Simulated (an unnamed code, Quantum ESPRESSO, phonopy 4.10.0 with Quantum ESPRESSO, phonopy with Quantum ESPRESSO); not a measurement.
Computed results, one entry a study.

```json
{"subject": "TiO2 (P-3m1): converging finite-displacement phonons", "lattice_ang": [[3.02, 0.0, 0.0], [-1.51, 2.6154, 0.0], [0.0, 0.0, 20.0]], "atoms": [["Ti", 0.0, 0.0, 0.5], ["O", 0.3333, 0.6667, 0.548], ["O", 0.6667, 0.3333, 0.452]], "method": "DFT LDA, scalar-relativistic, plane waves, PseudoDojo norm-conserving pseudopotentials (and 1 further level or step)", "program": "unnamed code, Quantum ESPRESSO 7.5 and phonopy 4.10.0 with Quantum ESPRESSO 7.5", "settings_of_one_run": "X LDA, P PseudoDojo norm-conserving, cutoff 30 Ry, smearing width 0.002 Ry, 9×9×1 k-mesh, 1×1×1 supercell, displacement 0.02 Å, n displaced cells 3", "notes": "Values taken over the cell’s volume include its vacuum. Only Quantum ESPRESSO LDA PseudoDojo 61 has imaginary modes at the zone centre. These are harmonic frequencies at zero temperature: anharmonic shifts and linewidths and thermal expansion are left out.", "results": {"space_group_after_relaxation": "P-3m1", "highest_and_lowest_optical_mode_quantum_espresso_lda_pseudodojo_30": "765 and 583 cm⁻¹", "highest_and_lowest_optical_mode_quantum_espresso_lda_pseudodojo_46": "587 and 115 cm⁻¹", "highest_and_lowest_optical_mode_quantum_espresso_lda_pseudodojo_61": "601 and -28 cm⁻¹", "highest_and_lowest_optical_mode_quantum_espresso_lda_pseudodojo_76": "601 and 75 cm⁻¹", "highest_optical_zone_centre_mode_no_lo_to_term_first_level": "764.6 cm⁻¹"}}
```

Wall times in the study that this comes from, which may hold more runs than are used here (LDA, TiO2, 3 atoms, k-mesh 9×9×1), all on 2 threads of Arm Neoverse V2, shared host:

| program | run | cutoff | supercell | runs | wall time |
| --- | --- | --- | --- | --- | --- |
| unnamed code | SCF | 420 eV | – | 1 | 1.1 s |

[Host names and launcher messages were left out of these logs when they were recorded.]

[Logs are printed without paths, hosts, clocks, repeated set-up lines and the standing remarks that a program may print on its own settings, such as how far it seeks lower states.]

[Hosts, paths, dates, database ids (printed as entryN), source tags and the programs' standing remarks are cut or masked in the printed files.]
